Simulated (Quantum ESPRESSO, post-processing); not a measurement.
# 2H-MoSe2, 1 layer, rectangular cell: a series in strain along the second axis, part 7 of 7

Aim: how the results for 2H-MoSe2, 1 layer, rectangular cell change with strain along the second axis.

Quantum ESPRESSO 7.5; plane-wave DFT, PBE, GBRV ultrasoft pseudopotentials.

So far. Step 7 (Relaxing the ions, -3 %): The relaxation lowers the energy by 2 meV an atom. Step 9 (Relaxation with pw.x, 3 %): The relaxation lowers the energy by 2 meV an atom.

## (11) Relaxation with pw.x, 4 %

The input, m8.relax.in:

```
&control
  prefix = 'm8.relax'
  outdir = './out'
  pseudo_dir = './pseudo'
  nstep = 40
  forc_conv_thr = 0.0003
  calculation = 'relax'
  tstress = .true.
/
&system
  ibrav = 0
  nat = 6
  ntyp = 2
  ecutwfc = 50
  ecutrho = 250
  occupations = 'smearing'
  smearing = 'fd'
  degauss = 0.002
/
&electrons
  conv_thr = 1e-09
  mixing_beta = 0.4
  electron_maxstep = 120
  mixing_mode = 'plain'
/
&ions
/
ATOMIC_SPECIES
  Se  78.9710  se_pbe_v1.uspp.F.UPF
  Mo  95.9500  mo_pbe_v1.uspp.F.UPF
CELL_PARAMETERS angstrom
  3.31832021700000 0.00000000000000 0.00000000000000
  0.00000000000000 5.97738788920000 0.00000000000000
  0.00000000000000 0.00000000000000 18.53106367400000
ATOMIC_POSITIONS crystal
  Se  0.999999999900 0.333334077800 0.409929228600
  Se  0.500000000000 0.833334166800 0.409929240600
  Mo  0.000000000000 -0.000001680600 0.500000000000
  Mo  0.500000000000 0.499998525100 0.500000000000
  Se  0.999999999900 0.333334077800 0.590070771400
  Se  0.500000000000 0.833334166800 0.590070759400
K_POINTS automatic
  10 6 1 0 0 0
```

Command:

```sh
$ OMP_NUM_THREADS=1 mpirun -n 4 pw.x -nk 4 -in m8.relax.in > m8.relax.out
```

The program printed:

```text
[banner, memory and clock lines left out]
Program PWSCF v.7.5 starts
[...]
Message from routine setup:
[...]
number of electrons       =        52.00
     number of Kohn-Sham states=           31
     kinetic-energy cutoff     =      50.0000  Ry
     charge density cutoff     =     250.0000  Ry
[...]
number of k points=    24  Fermi-Dirac smearing, width (Ry)=  0.0020
[...]
Dense  grid:   165623 G-vectors     FFT dimensions: (  32,  60, 180)
[...]
negative rho (up, down):  4.675E-03 0.000E+00
     Starting wfcs are   42 randomized atomic wfcs
[...]
negative rho (up, down):  4.824E-03 0.000E+00
[...]
estimated scf accuracy    <       0.31582407 Ry
[...]
negative rho (up, down):  4.718E-03 0.000E+00
[...]
estimated scf accuracy    <       0.62089397 Ry
[...]
negative rho (up, down):  4.734E-03 0.000E+00
[...]
estimated scf accuracy    <       0.01270322 Ry
[...]
negative rho (up, down):  4.783E-03 0.000E+00
[...]
estimated scf accuracy    <       0.02494470 Ry
[...]
negative rho (up, down):  4.772E-03 0.000E+00
[...]
estimated scf accuracy    <       0.01734011 Ry
[...]
negative rho (up, down):  4.778E-03 0.000E+00
[...]
estimated scf accuracy    <       0.00214096 Ry
[...]
negative rho (up, down):  4.777E-03 0.000E+00
[...]
estimated scf accuracy    <       0.00011787 Ry
[...]
negative rho (up, down):  4.782E-03 0.000E+00
[...]
estimated scf accuracy    <       0.00001645 Ry
[...]
negative rho (up, down):  4.786E-03 0.000E+00
[...]
estimated scf accuracy    <       0.00001559 Ry
[...]
negative rho (up, down):  4.789E-03 0.000E+00
[...]
estimated scf accuracy    <       0.00000869 Ry
[...]
negative rho (up, down):  4.790E-03 0.000E+00
[...]
estimated scf accuracy    <       0.00000016 Ry
[...]
negative rho (up, down):  4.790E-03 0.000E+00
[...]
estimated scf accuracy    <       0.00000007 Ry
[...]
negative rho (up, down):  4.791E-03 0.000E+00
[...]
estimated scf accuracy    <       0.00000001 Ry
[...]
negative rho (up, down):  4.791E-03 0.000E+00
[...]
estimated scf accuracy    <          2.2E-09 Ry
[...]
negative rho (up, down):  4.791E-03 0.000E+00
[...]
the Fermi energy is     0.3521 ev
!    total energy              =    -453.38264043 Ry
     estimated scf accuracy    <          8.7E-10 Ry
     smearing contrib. (-TS)   =      -0.00000000 Ry
     internal energy E=F+TS    =    -453.38264043 Ry
[...]
one-electron contribution =   -1725.82514319 Ry
     hartree contribution      =     865.44064075 Ry
     xc contribution           =    -157.41420932 Ry
     ewald contribution        =     564.41607132 Ry
     convergence has been achieved in  15 iterations
     negative rho (up, down):  4.791E-03 0.000E+00
[...]
Total force =     0.029300     Total SCF correction =     0.000066
[...]
negative rho (up, down):  4.791E-03 0.000E+00
[...]
negative rho (up, down):  4.807E-03 0.000E+00
[...]
negative rho (up, down):  4.804E-03 0.000E+00
[...]
estimated scf accuracy    <       0.00003816 Ry
[...]
negative rho (up, down):  4.801E-03 0.000E+00
[...]
estimated scf accuracy    <       0.00008132 Ry
[...]
negative rho (up, down):  4.799E-03 0.000E+00
[...]
estimated scf accuracy    <       0.00000344 Ry
[...]
negative rho (up, down):  4.798E-03 0.000E+00
[...]
estimated scf accuracy    <       0.00000058 Ry
[...]
negative rho (up, down):  4.798E-03 0.000E+00
[...]
estimated scf accuracy    <       0.00000006 Ry
[...]
negative rho (up, down):  4.798E-03 0.000E+00
[...]
estimated scf accuracy    <       0.00000017 Ry
[...]
negative rho (up, down):  4.798E-03 0.000E+00
[...]
estimated scf accuracy    <          1.3E-09 Ry
[...]
negative rho (up, down):  4.798E-03 0.000E+00
[...]
estimated scf accuracy    <          1.5E-09 Ry
[...]
negative rho (up, down):  4.798E-03 0.000E+00
[...]
the Fermi energy is     0.3668 ev
!    total energy              =    -453.38336184 Ry
     estimated scf accuracy    <          2.6E-11 Ry
     smearing contrib. (-TS)   =      -0.00000000 Ry
     internal energy E=F+TS    =    -453.38336184 Ry
[...]
one-electron contribution =   -1729.00600245 Ry
     hartree contribution      =     867.02111954 Ry
     xc contribution           =    -157.43396385 Ry
     ewald contribution        =     566.03548492 Ry
     convergence has been achieved in   9 iterations
     negative rho (up, down):  4.798E-03 0.000E+00
[...]
Total force =     0.019948     Total SCF correction =     0.000011
[...]
negative rho (up, down):  4.798E-03 0.000E+00
[...]
negative rho (up, down):  4.815E-03 0.000E+00
[...]
negative rho (up, down):  4.811E-03 0.000E+00
[...]
estimated scf accuracy    <       0.00004759 Ry
[...]
negative rho (up, down):  4.808E-03 0.000E+00
[...]
estimated scf accuracy    <       0.00010246 Ry
[...]
negative rho (up, down):  4.806E-03 0.000E+00
[...]
estimated scf accuracy    <       0.00000398 Ry
[...]
negative rho (up, down):  4.805E-03 0.000E+00
[...]
estimated scf accuracy    <       0.00000075 Ry
[...]
negative rho (up, down):  4.805E-03 0.000E+00
[...]
estimated scf accuracy    <       0.00000106 Ry
[...]
negative rho (up, down):  4.805E-03 0.000E+00
[...]
estimated scf accuracy    <       0.00000006 Ry
[...]
negative rho (up, down):  4.805E-03 0.000E+00
[...]
estimated scf accuracy    <       0.00000002 Ry
[...]
negative rho (up, down):  4.805E-03 0.000E+00
[...]
estimated scf accuracy    <          6.6E-10 Ry
[...]
negative rho (up, down):  4.805E-03 0.000E+00
[...]
estimated scf accuracy    <          3.0E-10 Ry
[...]
negative rho (up, down):  4.805E-03 0.000E+00
[...]
the Fermi energy is     0.3809 ev
!    total energy              =    -453.38383216 Ry
     estimated scf accuracy    <          6.9E-11 Ry
     smearing contrib. (-TS)   =      -0.00000000 Ry
     internal energy E=F+TS    =    -453.38383216 Ry
[...]
one-electron contribution =   -1732.54260987 Ry
     hartree contribution      =     868.77850024 Ry
     xc contribution           =    -157.45623389 Ry
     ewald contribution        =     567.83651136 Ry
     convergence has been achieved in  10 iterations
     negative rho (up, down):  4.805E-03 0.000E+00
[...]
Total force =     0.009749     Total SCF correction =     0.000016
[...]
negative rho (up, down):  4.805E-03 0.000E+00
[...]
negative rho (up, down):  4.821E-03 0.000E+00
[...]
negative rho (up, down):  4.817E-03 0.000E+00
[...]
estimated scf accuracy    <       0.00004569 Ry
[...]
negative rho (up, down):  4.814E-03 0.000E+00
[...]
estimated scf accuracy    <       0.00010093 Ry
[...]
negative rho (up, down):  4.811E-03 0.000E+00
[...]
estimated scf accuracy    <       0.00000343 Ry
[...]
negative rho (up, down):  4.811E-03 0.000E+00
[...]
estimated scf accuracy    <       0.00000072 Ry
[...]
negative rho (up, down):  4.810E-03 0.000E+00
[...]
estimated scf accuracy    <       0.00000142 Ry
[...]
negative rho (up, down):  4.810E-03 0.000E+00
[...]
estimated scf accuracy    <       0.00000005 Ry
[...]
negative rho (up, down):  4.810E-03 0.000E+00
[...]
estimated scf accuracy    <       0.00000003 Ry
[...]
negative rho (up, down):  4.810E-03 0.000E+00
[...]
estimated scf accuracy    <          2.8E-09 Ry
[...]
negative rho (up, down):  4.810E-03 0.000E+00
[...]
estimated scf accuracy    <          3.3E-10 Ry
[...]
negative rho (up, down):  4.810E-03 0.000E+00
[...]
estimated scf accuracy    <          9.0E-11 Ry
[...]
negative rho (up, down):  4.810E-03 0.000E+00
[...]
the Fermi energy is     0.3934 ev
!    total energy              =    -453.38397769 Ry
     estimated scf accuracy    <          2.1E-11 Ry
     smearing contrib. (-TS)   =      -0.00000000 Ry
     internal energy E=F+TS    =    -453.38397769 Ry
[...]
one-electron contribution =   -1736.00352871 Ry
     hartree contribution      =     870.49822630 Ry
     xc contribution           =    -157.47833233 Ry
     ewald contribution        =     569.59965705 Ry
     convergence has been achieved in  11 iterations
     negative rho (up, down):  4.810E-03 0.000E+00
[...]
Total force =     0.001360     Total SCF correction =     0.000009
[...]
negative rho (up, down):  4.810E-03 0.000E+00
[...]
negative rho (up, down):  4.810E-03 0.000E+00
[...]
negative rho (up, down):  4.810E-03 0.000E+00
[...]
estimated scf accuracy    <       0.00000005 Ry
[...]
negative rho (up, down):  4.810E-03 0.000E+00
[...]
estimated scf accuracy    <       0.00000003 Ry
[...]
negative rho (up, down):  4.810E-03 0.000E+00
[...]
estimated scf accuracy    <       0.00000007 Ry
[...]
negative rho (up, down):  4.810E-03 0.000E+00
[...]
estimated scf accuracy    <          4.4E-09 Ry
[...]
negative rho (up, down):  4.810E-03 0.000E+00
[...]
estimated scf accuracy    <          4.3E-10 Ry
[...]
negative rho (up, down):  4.810E-03 0.000E+00
[...]
estimated scf accuracy    <          7.0E-11 Ry
[...]
negative rho (up, down):  4.810E-03 0.000E+00
[...]
the Fermi energy is     0.3936 ev
!    total energy              =    -453.38397908 Ry
     estimated scf accuracy    <          3.4E-12 Ry
     smearing contrib. (-TS)   =      -0.00000000 Ry
     internal energy E=F+TS    =    -453.38397908 Ry
[...]
one-electron contribution =   -1736.01179808 Ry
     hartree contribution      =     870.50237489 Ry
     xc contribution           =    -157.47843159 Ry
     ewald contribution        =     569.60387571 Ry
     convergence has been achieved in   7 iterations
     negative rho (up, down):  4.810E-03 0.000E+00
[...]
Total force =     0.000708     Total SCF correction =     0.000003
[...]
negative rho (up, down):  4.810E-03 0.000E+00
[...]
negative rho (up, down):  4.811E-03 0.000E+00
[...]
negative rho (up, down):  4.811E-03 0.000E+00
[...]
estimated scf accuracy    <       0.00000006 Ry
[...]
negative rho (up, down):  4.811E-03 0.000E+00
[...]
estimated scf accuracy    <       0.00000003 Ry
[...]
negative rho (up, down):  4.811E-03 0.000E+00
[...]
estimated scf accuracy    <       0.00000002 Ry
[...]
negative rho (up, down):  4.811E-03 0.000E+00
[...]
estimated scf accuracy    <          1.6E-09 Ry
[...]
negative rho (up, down):  4.811E-03 0.000E+00
[...]
estimated scf accuracy    <          2.2E-09 Ry
[...]
negative rho (up, down):  4.811E-03 0.000E+00
[...]
estimated scf accuracy    <          1.2E-10 Ry
[...]
negative rho (up, down):  4.811E-03 0.000E+00
[...]
estimated scf accuracy    <          4.0E-11 Ry
[...]
negative rho (up, down):  4.811E-03 0.000E+00
[...]
the Fermi energy is     0.3941 ev
!    total energy              =    -453.38397961 Ry
     estimated scf accuracy    <          1.9E-12 Ry
     smearing contrib. (-TS)   =      -0.00000000 Ry
     internal energy E=F+TS    =    -453.38397961 Ry
[...]
one-electron contribution =   -1736.07862214 Ry
     hartree contribution      =     870.53559138 Ry
     xc contribution           =    -157.47891115 Ry
     ewald contribution        =     569.63796230 Ry
     convergence has been achieved in   8 iterations
     negative rho (up, down):  4.811E-03 0.000E+00
[...]
Total force =     0.000003     Total SCF correction =     0.000003
[...]
negative rho (up, down):  4.811E-03 0.000E+00
[...]
```

Wall time 7.6 min (4 MPI ranks of Arm Neoverse V1, shared host); peak memory 1.3 GiB.

Relaxation path:

| step | energy less that of the first step (eV) | largest force (eV/Å) |
| --- | --- | --- |
| 1 | 0.0000 | 0.3548 |
| 2 | -0.0098 | 0.2456 |
| 3 | -0.0162 | 0.1230 |
| 4 | -0.0182 | 0.0199 |
| 5 | -0.0182 | 0.0101 |
| 6 | -0.0182 | 0.0000 |

The atoms that moved most (Å):

| atom | dx | dy | dz | length |
| --- | --- | --- | --- | --- |
| Se6 | 0.000 | -0.004 | -0.023 | 0.023 |
| Se2 | 0.000 | -0.004 | 0.023 | 0.023 |
| Se1 | 0.000 | -0.004 | 0.023 | 0.023 |
| Se5 | 0.000 | -0.004 | -0.023 | 0.023 |
| Mo3 | 0.000 | 0.009 | 0.000 | 0.009 |
| Mo4 | 0.000 | 0.009 | 0.000 | 0.009 |

The relaxed structure:

```xyz
6
Lattice="3.3183 0.0000 0.0000 0.0000 5.9774 0.0000 0.0000 0.0000 18.5311" Properties=species:S:1:pos:R:3
Se    3.3183    1.9880    7.6192
Se    1.6592    4.9767    7.6192
Mo    0.0000    0.0088    9.2655
Mo    1.6592    2.9975    9.2655
Se    3.3183    1.9880   10.9119
Se    1.6592    4.9767   10.9119
```

The relaxation lowers the energy by 3 meV an atom.

Read from the output:

| Quantity | Value |
| --- | --- |
| free energy | -6168.6033 eV |
| Fermi energy | 0.3941 eV |

## (12) Self-consistent run, 4 %

The input, m8.scf.in:

```
&control
  prefix = 'm8.scf'
  outdir = './out'
  pseudo_dir = './pseudo'
  calculation = 'scf'
  tprnfor = .true.
/
&system
  ibrav = 0
  nat = 6
  ntyp = 2
  ecutwfc = 40
  ecutrho = 200
  occupations = 'smearing'
  smearing = 'fd'
  degauss = 0.002
  nbnd = 30
/
&electrons
  conv_thr = 1e-09
  mixing_beta = 0.4
  electron_maxstep = 120
  mixing_mode = 'plain'
/
ATOMIC_SPECIES
  Se  78.9710  se_pbe_v1.uspp.F.UPF
  Mo  95.9500  mo_pbe_v1.uspp.F.UPF
CELL_PARAMETERS angstrom
  3.31832021700000 0.00000000000000 0.00000000000000
  0.00000000000000 5.97738788920000 0.00000000000000
  0.00000000000000 0.00000000000000 18.53106367400000
ATOMIC_POSITIONS crystal
  Se  0.999999999900 0.332593074400 0.411156651000
  Se  0.500000000000 0.832593138000 0.411156672700
  Mo  0.000000000000 0.001480473300 0.500000000000
  Mo  0.500000000000 0.501480435700 0.500000000000
  Se  0.999999999900 0.332593074400 0.588843349000
  Se  0.500000000000 0.832593138000 0.588843327300
K_POINTS automatic
  10 6 1 0 0 0
```

Command:

```sh
$ OMP_NUM_THREADS=1 mpirun -n 4 pw.x -nk 4 -in m8.scf.in > m8.scf.out
```

The program printed:

```text
[banner, memory and clock lines left out]
Program PWSCF v.7.5 starts
[...]
Message from routine setup:
[...]
number of electrons       =        52.00
     number of Kohn-Sham states=           30
     kinetic-energy cutoff     =      40.0000  Ry
     charge density cutoff     =     200.0000  Ry
[...]
number of k points=    24  Fermi-Dirac smearing, width (Ry)=  0.0020
[...]
Dense  grid:   118355 G-vectors     FFT dimensions: (  30,  54, 160)
[...]
negative rho (up, down):  5.001E-03 0.000E+00
     Starting wfcs are   42 randomized atomic wfcs
[...]
negative rho (up, down):  5.151E-03 0.000E+00
[...]
estimated scf accuracy    <       0.31070858 Ry
[...]
negative rho (up, down):  5.065E-03 0.000E+00
[...]
estimated scf accuracy    <       0.53382434 Ry
[...]
negative rho (up, down):  5.060E-03 0.000E+00
[...]
estimated scf accuracy    <       0.01568420 Ry
[...]
negative rho (up, down):  5.108E-03 0.000E+00
[...]
estimated scf accuracy    <       0.05072480 Ry
[...]
negative rho (up, down):  5.104E-03 0.000E+00
[...]
estimated scf accuracy    <       0.00432669 Ry
[...]
negative rho (up, down):  5.102E-03 0.000E+00
[...]
estimated scf accuracy    <       0.00449471 Ry
[...]
negative rho (up, down):  5.098E-03 0.000E+00
[...]
estimated scf accuracy    <       0.00043940 Ry
[...]
negative rho (up, down):  5.098E-03 0.000E+00
[...]
estimated scf accuracy    <       0.00004568 Ry
[...]
negative rho (up, down):  5.100E-03 0.000E+00
[...]
estimated scf accuracy    <       0.00005223 Ry
[...]
negative rho (up, down):  5.101E-03 0.000E+00
[...]
estimated scf accuracy    <       0.00003247 Ry
[...]
negative rho (up, down):  5.102E-03 0.000E+00
[...]
estimated scf accuracy    <       0.00000282 Ry
[...]
negative rho (up, down):  5.102E-03 0.000E+00
[...]
estimated scf accuracy    <       0.00000027 Ry
[...]
negative rho (up, down):  5.102E-03 0.000E+00
[...]
estimated scf accuracy    <       0.00000005 Ry
[...]
negative rho (up, down):  5.102E-03 0.000E+00
[...]
estimated scf accuracy    <          1.1E-09 Ry
[...]
negative rho (up, down):  5.102E-03 0.000E+00
[...]
the Fermi energy is     0.2944 ev
!    total energy              =    -453.38188343 Ry
     estimated scf accuracy    <          2.3E-10 Ry
     smearing contrib. (-TS)   =      -0.00000000 Ry
     internal energy E=F+TS    =    -453.38188343 Ry
[...]
one-electron contribution =   -1736.07683959 Ry
     hartree contribution      =     870.53739967 Ry
     xc contribution           =    -157.48040574 Ry
     ewald contribution        =     569.63796224 Ry
     convergence has been achieved in  15 iterations
     negative rho (up, down):  5.102E-03 0.000E+00
[...]
Total force =     0.000122     Total SCF correction =     0.000031
[...]
```

Wall time 67 s (4 MPI ranks); peak memory 0.82 GiB.

This step gave:

- free energy: -6168.5748 eV
- Fermi energy: 0.2944 eV
- valence top, on the run's zero: -0.2851 eV
- conduction bottom, on the run's zero: 0.9986 eV
- gap by band count: 1.284 eV

## (13) The series side by side

The series in one table, energies over the lowest:

| strain along the second axis | energy (eV) | gap along the path (eV) | upper vacuum level over the valence top of the mesh (eV) | lower vacuum level over that top (eV) |
| --- | --- | --- | --- | --- |
| -4 % | 0.1147 | 1.5 | 5.245 | 5.245 |
| -3 % | 0.0631 | 1.533 | 5.272 | 5.272 |
| -2 % | 0.0275 | 1.553 | 5.297 | 5.297 |
| -1 % | 0.0067 | 1.503 | 5.322 | 5.322 |
| 0 % | 0.0000 | 1.453 | 5.345 | 5.345 |
| 1 % | 0.0061 | 1.404 | 5.368 | 5.368 |
| 2 % | 0.0245 | 1.357 | 5.391 | 5.391 |
| 3 % | 0.0542 | 1.311 | 5.413 | 5.413 |
| 4 % | 0.0947 | 1.266 | 5.435 | 5.435 |

## (14) By hand

A parabola through the energies within ±2 % has E = 65.19 eV × ε² -0.067 eV × ε; for the curvature, over A = 19.072 Å² this is 65.19 × 2/19.072 × 16.02 = 110 N/m.

## (15) Outcome

```
in-plane stiffness along the strain                                     : 110 N/m
gap along the path, at -4 % and at 4 %                                  : 1.50, 1.27 eV
upper vacuum level over the valence top of the mesh, at -4 % and at 4 % : 5.24, 5.43 eV
lower vacuum level over that top, at -4 % and at 4 %                    : 5.24, 5.43 eV
```

What this shows: The series holds 9 members; in-plane stiffness along the strain: 110 N/m (PBE, GBRV ultrasoft). The energy is lowest near zero strain. From -4 % to 4 % the gap along the path goes from 1.50 to 1.27 eV by way of 1.55 at -2 %. From -4 % to 4 % the upper vacuum level over the valence top of the mesh rises from 5.24 to 5.43 eV. From -4 % to 4 % the lower vacuum level over that top rises from 5.24 to 5.43 eV. Semilocal gaps are too small; the 1×1 cell can't ripple over many cells under compression as a free sheet would. No spin-orbit coupling.

[Logs are printed without paths, hosts, clocks, repeated set-up lines and the standing remarks that a program may print on its own settings, such as how far it seeks lower states.]

[Hosts, paths, dates, database ids (printed as entryN), source tags and the programs' standing remarks are cut or masked in the printed files.]

[Maps of the electrostatic potential energy from the unnamed code leave out the sawtooth potential of an applied field or a dipole correction, so their vacuum need not be flat; planar profiles and work functions include it.]
